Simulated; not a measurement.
Records of electronic-structure calculations.

```
1T-GeCl2 monolayer in a perpendicular field
1.0
     3.88568    0.00000    0.00000
    -1.94284    3.36510    0.00000
     0.00000    0.00000   20.98897
Cl Ge
2 1
Direct
  0.66667 0.33333 0.42880
  0.33333 0.66667 0.57120
  0.00000 0.00000 0.50000
# method: plane-wave DFT, PBE-D3(BJ), built-in PAW (and 1 further level or step)
# program: unnamed code
# settings of one run: cutoff 420 eV, 18×18×1 k-mesh, smearing width 0.02585 eV, 1 layers, stack 1T-GeCl2 monolayer
# cost: 4 runs, 80 s in all on 2 threads of Arm Neoverse V2, shared host (the runs of this entry)
# notes: The program’s warnings: dispersion switch in reach and xc potential rough in thin density. Semilocal functionals give gaps that are too small, and excitons are not included. Spin-orbit coupling is left out.
# gap without field: 2.71 eV
# ionisation energy, upper face: 7.02 eV
# electron affinity, upper face: 4.30 eV
# equivalent conductor thickness, atoms held: 4.26 Å
```

```
Honeycomb BAs monolayer in a perpendicular field
1.0
     3.37496    0.00000    0.00000
    -1.68748    2.92280    0.00000
     0.00000    0.00000   18.00000
As B
1 1
Direct
  0.66667 0.33333 0.50000
  0.33333 0.66667 0.50000
# method: plane-wave DFT, PBE-D3(BJ), built-in PAW (and 1 further level or step)
# program: unnamed code
# settings of one run: cutoff 420 eV, 18×18×1 k-mesh, smearing width 0.02585 eV, 1 layers, stack honeycomb BAs monolayer
# cost: 4 runs, 31 s in all on 2 threads of Arm Neoverse V2, shared host (the runs of this entry)
# notes: The program’s warnings: xc potential rough in thin density. Semilocal functionals give gaps that are too small, and excitons are not included. Spin-orbit coupling is left out.
# gap without field: 0.754 eV
# ionisation energy, upper face: 4.90 eV
# electron affinity, upper face: 4.14 eV
# equivalent conductor thickness, atoms held: 2.79 Å
```

[Logs are printed without paths, hosts, clocks, repeated set-up lines and the standing remarks that a program may print on its own settings, such as how far it seeks lower states.]

[Hosts, paths, dates, database ids (printed as entryN), source tags and the programs' standing remarks are cut or masked in the printed files.]

[Maps of the electrostatic potential energy from the program leave out the sawtooth potential of an applied field or a dipole correction, so their vacuum need not be flat; planar profiles and work functions include it.]
